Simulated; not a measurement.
# Stack of CrGe2N4 under H-SiC-F chair, shifted by two thirds of the diagonal in a perpendicular field

What dipole does a perpendicular field induce in the stack of CrGe2N4 under H-SiC-F chair, shifted by two thirds of the diagonal? A positive field points along +c.

Program: an electronic-structure code. Level of theory: plane-wave DFT, PBE+U-D3(BJ), built-in PAW. Results are calculated unless marked as measured.

**1. The starting structure**

The cell holds 11 atoms: 4 N, 2 Ge, 1 Cr, 1 F, 1 C, 1 Si and 1 H. Its edges and angles: a = 3.053 Å, b = 3.053 Å, c = 57.379 Å, α = 90.0°, β = 90.0°, γ = 120.0°. Regions: layer 1: CrGe2N4, 7 atoms (4 N, 2 Ge and 1 Cr); layer 2: H-SiC-F chair, 4 atoms (1 F, 1 C, 1 Si and 1 H). Vacuum lies along c.

Coordinates:

```cif
data_structure
_symmetry_space_group_name_H-M 'P 1'
_symmetry_Int_Tables_number 1
_cell_length_a 3.0528
_cell_length_b 3.0528
_cell_length_c 57.3789
_cell_angle_alpha 90.000
_cell_angle_beta 90.000
_cell_angle_gamma 120.000
_cell_volume 463.09
loop_
_atom_site_label
_atom_site_type_symbol
_atom_site_fract_x
_atom_site_fract_y
_atom_site_fract_z
_atom_site_occupancy
N1 N 0.00000 0.00000 0.38516 1
Ge2 Ge 0.33333 0.66667 0.39540 1
N3 N 0.33333 0.66667 0.42747 1
Cr4 Cr 0.00000 0.00000 0.44490 1
N5 N 0.33333 0.66667 0.46233 1
Ge6 Ge 0.33333 0.66667 0.49439 1
N7 N 0.00000 0.00000 0.50464 1
F8 F 0.33333 0.66667 0.55605 1
C9 C 0.33333 0.66667 0.57923 1
Si10 Si 0.00000 0.00000 0.59009 1
H11 H 0.00000 0.00000 0.61484 1
```

**2. Relaxation**

The starting cell is a guess, so the in-plane lattice and the atoms are relaxed first, with the slab cut off from its images along the normal.

Input file input.yaml:

```yaml
crystal:
  lattice:
    - [3.05275, 0.0, 0.0]
    - [-1.526375, 2.6437590514, 0.0]
    - [0.0, 0.0, 57.3788615838]
  atoms:
    - { symbol: "N", position: [0.0, 0.0, 0.3851592623] }
    - { symbol: Ge, position: [0.3333333333, 0.6666666667, 0.3954028278] }
    - { symbol: "N", position: [0.3333333333, 0.6666666667, 0.4274703863] }
    - { symbol: Cr, position: [0.0, 0.0, 0.4448984072], spin: 1.0 }
    - { symbol: "N", position: [0.3333333333, 0.6666666667, 0.4623264281] }
    - { symbol: Ge, position: [0.3333333333, 0.6666666667, 0.4943939866] }
    - { symbol: "N", position: [0.0, 0.0, 0.5046375521] }
    - { symbol: F, position: [0.3333333333, 0.6666666667, 0.5560502138] }
    - { symbol: C, position: [0.3333333333, 0.6666666667, 0.5792294816] }
    - { symbol: Si, position: [0.0, 0.0, 0.590092948] }
    - { symbol: H, position: [0.0, 0.0, 0.6148407377] }
  periodic: [true, true, false]
magnetization:
  spin_polarized: true
kpoints:
  mp_grid: { grid: [12, 12, 1] }
hamiltonian:
  xc: pbe
  dispersion: d3bj
  hubbard: { sites: [{ species: Cr, l: d, u_eff: 3.0 }] }
scf:
  occupations: { method: fermi_dirac, width: 0.05 }
  convergence: { dr2_threshold: 1.0e-09 }
relax:
  f_tol: 0.004
  max_steps: 90
  cell: {}
output:
  write_potential: true
  write_density: true
  volumetric_format: npy
```

Launch:

```
$ dft run input.yaml --threads 4 --pin off --max-ram 12288MiB --backend cpu --events-out ev --progress --plain --runs-dir out
```

Numbers of over 12 decimals in the logs are rounded to 6 here.

The program printed:

```text
Warning: relax.cell: scf.convergence.dr2_threshold = 1e-9 eV is looser than the 2.04742725874e-10 eV advised for a relaxation that steers and ends on the stress (1e-10 eV for each atom of the cell: 11, times the square of relax.cell.stress_2d_tol = 0.05 N/m over 23.2 Å (the atoms' height at the walk's start and 5 Å past either face), 2.157e-2 GPa, over a crystal's default 0.05). What an SCF threshold leaves in a stress goes as its square root, and in the free energy as the threshold itself, and one threshold admits the most on a small cell: [figures from the program's tests cut] Set scf.convergence.dr2_threshold to 2.04742725874e-10 eV or tighter. [rest of the remark cut]
N: projections on atomic orbitals take those of the free atom [He] 2s2 2p3, of charge +0.00 (hamiltonian.pseudopotentials.projection_atoms); the dataset's partial waves leave at most 9.3e-9 of an orbital's norm unspanned inside its sphere
Ge: projections on atomic orbitals take those of the free atom [Ar] 3d10 4s2 4p2, of charge +0.00 (hamiltonian.pseudopotentials.projection_atoms); the dataset's partial waves leave at most 1.2e-6 of an orbital's norm unspanned inside its sphere
Cr: projections on atomic orbitals take those of the free atom [Ne] 3s2 3p6 3d5 4s1, of charge +0.00 (hamiltonian.pseudopotentials.projection_atoms); the dataset's partial waves leave at most 7.0e-7 of an orbital's norm unspanned inside its sphere
F: projections on atomic orbitals take those of the free atom [He] 2s2 2p5, of charge +0.00 (hamiltonian.pseudopotentials.projection_atoms); the dataset's partial waves leave at most 1.6e-8 of an orbital's norm unspanned inside its sphere
C: projections on atomic orbitals take those of the free atom [He] 2s2 2p2, of charge +0.00 (hamiltonian.pseudopotentials.projection_atoms); the dataset's partial waves leave at most 3.7e-9 of an orbital's norm unspanned inside its sphere
Si: projections on atomic orbitals take those of the free atom [Ne] 3s2 3p2, of charge +0.00 (hamiltonian.pseudopotentials.projection_atoms); the dataset's partial waves leave at most 6.1e-8 of an orbital's norm unspanned inside its sphere
H: projections on atomic orbitals take those of the free atom 1s1, of charge +0.00 (hamiltonian.pseudopotentials.projection_atoms); the dataset's partial waves leave at most 1.2e-11 of an orbital's norm unspanned inside its sphere
Engine: dft, aarch64-unknown-linux-gnu
Pseudopotentials: kind: paw
Pseudopotential: N, paw, valence charge 5, recommended cutoff 420 eV (normal), N.paw
Pseudopotential: Ge, paw, valence charge 14, recommended cutoff 420 eV (normal), Ge.paw
Pseudopotential: Cr, paw, valence charge 14, recommended cutoff 420 eV (normal), Cr.paw
Pseudopotential: F, paw, valence charge 7, recommended cutoff 420 eV (normal), F.paw
Pseudopotential: C, paw, valence charge 4, recommended cutoff 420 eV (normal), C.paw
Pseudopotential: Si, paw, valence charge 4, recommended cutoff 420 eV (normal), Si.paw
Pseudopotential: H, paw, valence charge 1, recommended cutoff 420 eV (normal), H.paw
Functional definition: PBE
  parameter kappa = 0.804
  parameter beta = 0.066725
  exchange = pbe_x(kappa = kappa, mu = beta*pi^2/3)
  correlation = pbe_c(beta = beta)
Crystal: 11 atoms, lattice volume = 463.090 Å³
Basis set: ecut = 420 eV, 8987 PW (Γ), exchange–correlation on 48×48×768 points (8 copies of the dense FFT grid, shifted against one another)
Bands: 51, of which v1, the nominal top of the filled ones, is band 39 counted from 1 (38 counted from 0)
Symmetry: 6 space group operations
Space group: P3m1 (ITA 156), of the structure as read, at distance tolerance 7.7e-5 Å
Magnetic group: BNS 156.49 (UNI 1279), of the structure as read, at distance tolerance 7.7e-5 Å
k-points: 19 of 144 (time reversal used)
Non-local potential: N, projectors of the file, l = 0: 2, l = 1: 2, l = 2: 1
Non-local potential: Ge, projectors of the file, l = 0: 2, l = 1: 2, l = 2: 3, l = 3: 1
Non-local potential: Cr, projectors of the file, l = 0: 3, l = 1: 2, l = 2: 3, l = 3: 1
Non-local potential: F, projectors of the file, l = 0: 2, l = 1: 2, l = 2: 1
Non-local potential: C, projectors of the file, l = 0: 2, l = 1: 2, l = 2: 1
Non-local potential: Si, projectors of the file, l = 0: 2, l = 1: 2, l = 2: 2
Non-local potential: H, projectors of the file, l = 0: 2, l = 1: 1
PAW form: soft (Blöchl's): semilocal exchange-correlation on the pseudo side does not see the compensation charge
PAW one-centre angular grid: N, 110 points (default); XC on 64 Gauss nodes
PAW one-centre angular grid: Ge, 590 points (default); XC on 64 Gauss nodes
PAW one-centre angular grid: Cr, 590 points (default); XC on 64 Gauss nodes
PAW one-centre angular grid: F, 110 points (default); XC on 64 Gauss nodes
PAW one-centre angular grid: C, 110 points (default); XC on 64 Gauss nodes
PAW one-centre angular grid: Si, 110 points (default); XC on 64 Gauss nodes
PAW one-centre angular grid: H, 110 points (default); XC on 64 Gauss nodes
Starting moments: Σ|m| = 1 μB on 1 of 11 sites
Initial wavefunctions: pseudopotential atomic-orbital guess
Functional: x = pbe(κ = 0.804, μ = 0.219515), c = pbe(β = 0.066725)
SCF iter   1: F=—  HF=-15225.275155 eV  |F-HF|=—  |Δ(HF+E_count)|=         —  Δρ=6.35e-2 (↑6.35e-2 ↓5.62e-2)  dr2=7.72e1  dr2_m=1.81e-1  M=0.450 μB ∫|m|=0.608 μB  β_m=0.30  ethr=3.10e-3  ⟨swp⟩=13.4  Hψ=12394  notcnv=0  defer=13
preconditioner: auto → none  [metal: Δε(μ)=0.079 eV  Ē_g=17.273 eV  σ=0.050 eV  W_gap=0.35  n_scr=36 (ndim 8)  ℏωp=14.2 eV  f_vac=0.717  D(μ)=2.82/eV (n_scr^D=18)  sad-step TF]
SCF iter   2: F=—  HF=-15212.890346 eV  |F-HF|=—  |Δ(HF+E_count)|=    1.24e1  Δρ=2.47e-2 (↑2.47e-2 ↓1.92e-2)  dr2=7.35e0  dr2_m=1.78e-1  M=0.783 μB ∫|m|=1.256 μB  β_m=1.00  ethr=3.10e-3  ⟨swp⟩=5.1  Hψ=5568  notcnv=0  defer=127
SCF iter   3: F=—  HF=-15211.842423 eV  |F-HF|=—  |Δ(HF+E_count)|=    1.05e0  Δρ=1.59e-2 (↑1.59e-2 ↓1.50e-2)  dr2=4.92e0  dr2_m=9.36e-3  M=0.836 μB ∫|m|=1.218 μB  β_m=0.30  ethr=3.10e-3  ⟨swp⟩=4.4  Hψ=5035  notcnv=0  defer=145
SCF iter   4: F=—  HF=-15211.327859 eV  |F-HF|=—  |Δ(HF+E_count)|=   5.15e-1  Δρ=1.06e-2 (↑1.06e-2 ↓7.04e-3)  dr2=7.42e-1  dr2_m=8.30e-2  M=1.049 μB ∫|m|=1.506 μB  β_m=1.00  ethr=3.10e-3  ⟨swp⟩=3.5  Hψ=3575  notcnv=0  defer=159
SCF iter   5: F=—  HF=-15211.515622 eV  |F-HF|=—  |Δ(HF+E_count)|=   1.88e-1  Δρ=4.73e-3 (↑4.73e-3 ↓4.05e-3)  dr2=2.86e0  dr2_m=1.06e-2  M=1.153 μB ∫|m|=1.606 μB  β_m=1.00  ethr=9.52e-4  ⟨swp⟩=4.7  Hψ=4757  notcnv=0  defer=156
[...]
SCF iter  23: F=—  HF=-15212.509488 eV  |F-HF|=—  |Δ(HF+E_count)|=   1.53e-6  Δρ=1.17e-5 (↑1.17e-5 ↓9.76e-6)  dr2=1.21e-6  dr2_m=3.19e-7  M=2.000 μB ∫|m|=3.449 μB  β_m=0.32  ethr=3.78e-8  ⟨swp⟩=2.4  Hψ=2299  notcnv=0  defer=156
SCF iter  24: F=—  HF=-15212.509488 eV  |F-HF|=—  |Δ(HF+E_count)|=   2.53e-7  Δρ=6.24e-6 (↑6.01e-6 ↓6.24e-6)  dr2=1.47e-7  dr2_m=1.17e-7  M=2.000 μB ∫|m|=3.450 μB  β_m=0.47  ethr=1.55e-9  ⟨swp⟩=3.0  Hψ=3554  notcnv=0  defer=156
SCF iter  25: F=—  HF=-15212.509488 eV  |F-HF|=—  |Δ(HF+E_count)|=   1.11e-7  Δρ=3.20e-6 (↑3.18e-6 ↓3.20e-6)  dr2=8.11e-8  dr2_m=2.58e-8  M=2.000 μB ∫|m|=3.450 μB  β_m=0.44  ethr=1.89e-10  ⟨swp⟩=3.0  Hψ=3818  notcnv=0  defer=156
SCF iter  26: F=—  HF=-15212.509488 eV  |F-HF|=—  |Δ(HF+E_count)|=   2.47e-9  Δρ=1.73e-6 (↑1.73e-6 ↓1.31e-6)  dr2=9.66e-9  dr2_m=7.76e-9  M=2.000 μB ∫|m|=3.450 μB  β_m=0.53  ethr=1.04e-10  ⟨swp⟩=3.1  Hψ=3515  notcnv=0  defer=156
SCF iter  27: F=—  HF=-15212.509488 eV  |F-HF|=—  |Δ(HF+E_count)|=   7.36e-9  Δρ=9.61e-7 (↑9.61e-7 ↓7.27e-7)  dr2=2.14e-8  dr2_m=1.12e-9  M=2.000 μB ∫|m|=3.450 μB  β_m=0.42  ethr=1.24e-11  ⟨swp⟩=3.0  Hψ=3662  notcnv=0  defer=156
SCF iter  28: F=—  HF=-15212.509488 eV  |F-HF|=—  |Δ(HF+E_count)|=   2.59e-9  Δρ=3.99e-7 (↑3.99e-7 ↓3.97e-7)  dr2=2.06e-9  dr2_m=4.04e-10  M=2.000 μB ∫|m|=3.450 μB  β_m=0.41  ethr=1.24e-11  ⟨swp⟩=2.9  Hψ=3125  notcnv=0  defer=156
iter 29 met the thresholds in force, and the SCF goes on: an eigenvalue changes by 0.15 meV, over its tolerance of 0.06 meV (output.eigenvalues, Limitations)
SCF iter  29: F=-15212.509488 eV  HF=-15212.509488 eV  |F-HF|=2.26e-10  |Δ(HF+E_count)|=  1.84e-10  Δρ=2.44e-7 (↑1.96e-7 ↓2.44e-7)  dr2=8.16e-10  dr2_m=1.07e-10  M=2.000 μB ∫|m|=3.450 μB  β_m=0.38  ethr=1.28e-12  ⟨swp⟩=3.5  Hψ=4331  notcnv=0
iter 30 met the thresholds in force, and the SCF goes on: an eigenvalue changes by 0.09 meV, over its tolerance of 0.05 meV (output.eigenvalues, Limitations)
SCF iter  30: F=-15212.509488 eV  HF=-15212.509488 eV  |F-HF|=3.22e-10  |Δ(HF+E_count)|=  1.78e-10  Δρ=1.44e-7 (↑1.44e-7 ↓8.67e-8)  dr2=1.51e-10  dr2_m=3.66e-11  M=2.000 μB ∫|m|=3.450 μB  β_m=1.00  ethr=1.05e-12  ⟨swp⟩=1.7  Hψ=5008  notcnv=0
Mixer restart at iter 30: flushing history
SCF iter  31: F=-15212.509488 eV  HF=-15212.509488 eV  |F-HF|=5.46e-9  |Δ(HF+E_count)|=   1.05e-9  Δρ=5.57e-7 (↑5.57e-7 ↓3.06e-7)  dr2=5.65e-9  dr2_m=9.44e-11  M=2.000 μB ∫|m|=3.450 μB  β_m=1.00  ethr=1.00e-12  ⟨swp⟩=2.7  Hψ=3595  notcnv=0  defer=158  κ⁻¹=1.0e0(r=1)
SCF iter  32: F=-15212.509488 eV  HF=-15212.509488 eV  |F-HF|=3.42e-10  |Δ(HF+E_count)|=  8.71e-10  Δρ=1.07e-7 (↑1.07e-7 ↓8.09e-8)  dr2=4.91e-10  dr2_m=4.87e-12  M=2.000 μB ∫|m|=3.450 μB  ethr=1.00e-12  ⟨swp⟩=1.7  Hψ=6111  notcnv=0
SCF 1 converged in 32 iterations: F = -15212.509488 eV  dr2 = 4.91e-10
a single-point calculation of the run's input, under the relaxation's own `scf.mixing.negative_modes` where the relaxation goes by `scf.lower_state_search: light` itself or types `scf.max_iter`, was made at the relaxed geometry, from the atoms, in 32 SCF iterations in all. It converged -0.0 meV from the relaxation's final energy, with moments (-0.02, 0.00, -0.28, 2.25, -0.28, 0.00, -0.02, 0.00, 0.00, 0.00, 0.00 Bohr magnetons, atom by atom), which does not count as lower, and the relaxation's result stands. No further magnetic order was relaxed to its end, and one can end lower (see `relax.adjacent_minimum`).
SCF converged after 3 iterations
Magnetization: 2.0000 μB (40.0000 up, 38.0000 down)
Absolute magnetization: 3.4490 μB (∫|ρ↑−ρ↓|, with the PAW one-centre terms)
Spin contamination: 0.3089 ħ² per cell (⟨S²⟩ above its minimum at these occupations)
Per-site moments (μB) at R_I (Å): [(-0.024344, 0.768578), (0.00266933, 0.768578), (-0.276601, 0.774769), (2.247970, 0.859155), (-0.276389, 0.774633), (0.00267446, 0.768271), (-0.024481, 0.768271), (-0.000110298, 0.586562), (-5.679699447050093e-6, 0.586562), (1.5943995557398963e-7, 0.617740), (-2.31238420422898e-8, 0.617740)]
Free energy (F): -15212.509488 eV
Harris-Foulkes:  -15212.509488 eV  (|F-HF|=1.04e-9)
Internal energy: -15212.497556 eV  (E = F + TS)
E sigma→0 (E₀):  -15212.503522 eV
Entropy (-TS):   -0.011932 eV (-1.085 meV/atom)
Fermi energy:    -4.554335 eV
--- Per-component energies (eV) ---
  E_band       = -1643.138346
  E_kinetic    = 1435.022567
  E_local      = -693551.875023  (includes V_loc(G=0)·N_el)
  E_nonlocal   = 1236.607731
  E_hartree    = 345548.654139
  E_xc         = -720.950208
  E_vxc        = -830.380350  (∫ρ·V_xc dr)
  E_hubbard    = 2.331644  (on-site DFT+U / exact-exchange correction)
  E_vhub       = -2.088603  (the Hubbard potential's part of the band-sum identity)
  E_paw        = -6563.507959  (= ΣΔE_a)
  E_vpaw       = -1027.733365  (= ΣTr[D̂ρ^β])
  E_aug_tail   = 0.001767  (compensation charges beyond the density's cutoff)
  E_ewald      = 337403.120510
  E_disp       = -1.902723  (pairwise vdW)
  E_smearing   = -0.011932  (= −TS)
  E_closure    = 0.000000  (closes the sum)
  Σ components = -15212.509488   (vs F -15212.509488, Δ=0.00e0)
--- Forces (eV/Å), atoms counted from 1 ---
  atom   1  N      0.00000000     0.00000000     0.00062019
  atom   2  Ge     0.00000000     0.00000000    -0.00063580
  atom   3  N     -0.00000000     0.00000000     0.00023380
  atom   4  Cr     0.00000000     0.00000000     0.00001135
  atom   5  N      0.00000000     0.00000000    -0.00027765
  atom   6  Ge     0.00000000     0.00000000     0.00073948
  atom   7  N     -0.00000000     0.00000000    -0.00067974
  atom   8  F      0.00000000     0.00000000    -0.00091706
  atom   9  C      0.00000000     0.00000000     0.00059583
  atom  10  Si     0.00000000     0.00000000     0.00020849
  atom  11  H      0.00000000     0.00000000     0.00007777
  max |Σ_I F_I| component: 2.33e-5 eV/Å
--- 2D stress c σ (N/m, compression-positive) ---
       -0.004621      -0.000000       0.000000
       -0.000000      -0.004621      -0.000000
        0.000000      -0.000000      -0.000000
  P = ½ c Tr σ = -0.0046 N/m
--- Band table (eV; the first three rows and the last of 38) ---
  k-point 0 ↑: bands = [... 35 lower, -6.2297, -6.2297, -6.0366, -5.5588, -3.6447, -2.9328, -2.9328, -2.8540, ... 8 higher]
  k-point 1 ↑: bands = [... 35 lower, -6.6740, -6.3529, -6.0466, -5.4087, -3.4451, -3.2265, -3.0669, -3.0398, ... 8 higher]
  k-point 2 ↑: bands = [... 35 lower, -6.9491, -6.6478, -6.3337, -5.4459, -3.6737, -3.3426, -3.2994, -2.9579, ... 8 higher]
  k-point 18 ↓: bands = [... 35 lower, -7.3306, -6.4903, -6.0360, -2.5388, -1.5894, -1.5148, -1.2042, -1.1113, ... 8 higher]
  the weakly bound empty levels are not read free of the cell's end (hubbard_term)
--- Relaxed structure (7 steps of the walk, 7 accepted, 2 SCFs on fresh bases) ---
  F+E_penalty+E_count = -15212.50948788 eV   max|allowed force component| = 9.149e-4 eV/Å   (the final SCF, on the basis selected at the relaxed cell)
  cell:  # Å, volume = 459.6493 Å³
    - [3.041389, -4.204314972451954e-19, 0]
    - [-1.520695, 2.633920, 0]
    - [0, 0, 57.3788615838]
  atoms:
    - { symbol: N, position: [-7.013113007934049e-17, 5.505238137328662e-18, 0.381069] }
    - { symbol: Ge, position: [0.333333, 0.666667, 0.391929] }
    - { symbol: N, position: [0.333333, 0.666667, 0.424662] }
    - { symbol: Cr, position: [-6.777838898239823e-17, 5.5052381373286324e-18, 0.444191] }
    - { symbol: N, position: [0.333333, 0.666667, 0.463713] }
    - { symbol: Ge, position: [0.333333, 0.666667, 0.496441] }
    - { symbol: N, position: [-6.546140794666622e-17, 5.505238137328639e-18, 0.507261] }
    - { symbol: F, position: [0.333333, 0.666667, 0.555834] }
    - { symbol: C, position: [0.333333, 0.666667, 0.580616] }
    - { symbol: Si, position: [-6.641608464993818e-17, 5.505238137328643e-18, 0.591344] }
    - { symbol: H, position: [-6.547596139091154e-17, 5.5052381373286455e-18, 0.617443] }
```

Elapsed: 7.8 min, on 4 threads of Arm Neoverse V1, shared host; peak memory 1.7 GiB; 31 min of CPU time.

The steps of the relaxation:

```tsv
step	energy less that of the first step (eV)	largest force component (eV/Å)	volume (Å³)
1	0.0000	3.7115	463.09
2	-0.5628	1.5974	454.35
3	-0.6179	0.8056	457.91
4	-0.6272	0.1917	459.94
5	-0.6280	0.0301	459.85
6	-0.6281	0.0006	459.75
7*	-0.6254	0.0005	459.75
8	-0.6255	0.0009	459.65
9*	-0.6254	0.0009	459.65
9*	-0.6254	0.0009	459.65
```

Relaxation steps marked * repeat the geometry before them on a plane-wave basis chosen anew for their cell, so energy and pressure can jump there.

Forces are held to the 6 operations that the run works with; a distortion that breaks them can't arise in this run.

```tsv
cell as run	before	after	change
a (Å)	3.053	3.041	-0.4 %
b (Å)	3.053	3.041	-0.4 %
```

The atoms that moved most (Å, along periodic axes as changes of fractional coordinates times the final cell, across vacuum about the mean position):

```tsv
atom	dx	dy	dz	length
N1	0.000	0.000	-0.235	0.235
Ge2	0.000	0.000	-0.199	0.199
N3	0.000	0.000	-0.161	0.161
N7	0.000	0.000	0.151	0.151
H11	0.000	0.000	0.149	0.149
Ge6	0.000	0.000	0.117	0.117
C9	0.000	0.000	0.080	0.080
N5	0.000	0.000	0.080	0.080
```

Final coordinates:

```cif
data_structure
_symmetry_space_group_name_H-M 'P 1'
_symmetry_Int_Tables_number 1
_cell_length_a 3.0414
_cell_length_b 3.0414
_cell_length_c 57.3789
_cell_angle_alpha 90.000
_cell_angle_beta 90.000
_cell_angle_gamma 120.000
_cell_volume 459.65
loop_
_atom_site_label
_atom_site_type_symbol
_atom_site_fract_x
_atom_site_fract_y
_atom_site_fract_z
_atom_site_occupancy
N1 N 0.00000 0.00000 0.38107 1
Ge2 Ge 0.33333 0.66667 0.39193 1
N3 N 0.33333 0.66667 0.42466 1
Cr4 Cr 0.00000 0.00000 0.44419 1
N5 N 0.33333 0.66667 0.46371 1
Ge6 Ge 0.33333 0.66667 0.49644 1
N7 N 0.00000 0.00000 0.50726 1
F8 F 0.33333 0.66667 0.55583 1
C9 C 0.33333 0.66667 0.58062 1
Si10 Si 0.00000 0.00000 0.59134 1
H11 H 0.00000 0.00000 0.61744 1
```

Numbers from this step:

| Quantity | Value |
| --- | --- |
| energy at zero smearing | -15212.5035 eV |
| total moment | 2.000 μB |

Site moment by atom:

```tsv
atom	site moment (μB)
N1	-0.02
Ge2	0.00
N3	-0.28
Cr4	2.25
N5	-0.28
Ge6	0.00
N7	-0.02
F8	0.00
C9	0.00
Si10	0.00
H11	0.00
```

The lattice constant a goes from 3.053 to 3.041 Å.

(Continued in part 2 of 5.)

[Logs are printed without paths, hosts, clocks, repeated set-up lines and the standing remarks that a program may print on its own settings, such as how far it seeks lower states.]

[Hosts, paths, dates, database ids (printed as entryN), source tags and the programs' standing remarks are cut or masked in the printed files.]

[Maps of the electrostatic potential energy from the program leave out the sawtooth potential of an applied field or a dipole correction, so their vacuum need not be flat; planar profiles and work functions include it.]
